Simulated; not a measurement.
Entries from a set of simulations; values are calculated unless marked as measured.

**How settings change the result for graphene/1T-TiSe2 heterobilayer (65 atoms)**

The cell holds 65 atoms: 38 C, 9 Ti and 18 Se. Cell: a = 10.671 Å, b = 10.671 Å, c = 18.460 Å, α = 90.0°, β = 90.0°, γ = 120.0°. It derives from C and TiSe2. 19 cells of graphene (a = 2.46 A, strained -0.48 %) and 9 cells of 1T-TiSe2 (a = 3.54 A, +0.48 %) on one hexagonal cell, twist 36.59 deg; facing atoms 3.36 A apart; 12 A of vacuum; displaced by a Gaussian of 0.01 A. Regions: layer 1, 38 atoms (38 C); layer 2, 27 atoms (9 Ti and 18 Se). Vacuum lies along c.

* method: Kohn-Sham DFT, PBE+D3(BJ), PAW (set soft_2, large core), plane waves (and 3 further levels or steps)
* program: unnamed code
* settings of one run: cutoff 420 eV, 2×2×1 k-mesh, Fermi-Dirac occupations, smearing width 0.025 eV, threads 8, repeats 1×1×1
* cost: 7 runs, 6.1 min in all on 8 threads of Intel Xeon Platinum 8488C (Sapphire Rapids), shared host (the runs of this entry)
* notes: The program’s warnings: datasets by core and xc potential rough in thin density. The geometry was built by rule, was displaced at random and isn’t relaxed at this level: its force components are 0.44 eV/Å r.m.s. Beside vacuum, support functions can miss their usual error bounds without a warning. The main run has no spin polarisation, so moments on Ti can’t form in it, and no Hubbard term.
* free energy per atom: -1207.4408 eV/atom
* r.m.s. force component: 0.4443 eV/Å
* wall time of the 7 DFT runs: 6.1 min

Tightening the reference moves its forces by 0.084 % with a cutoff of 600 eV and 0.0013 % with the preset high at the same cutoff, within the tolerance. No finished run tests a denser k-mesh on its own, so convergence there is open, and in a cell without a clear gap sampling can be the largest error. Of the other numerical variants, support functions medium (0.10 %) stays within 1 % of the reference; Γ point alone (14 %) lies over 1 %. Among the changes of functional, dispersion, potentials or spin set against this reference, functional PBEsol+D3(BJ) moves the forces most, by 75 meV/Å r.m.s. (17 %).

[Hosts, paths, dates, database ids (printed as entryN), source tags and the programs' standing remarks are cut or masked in the printed files.]
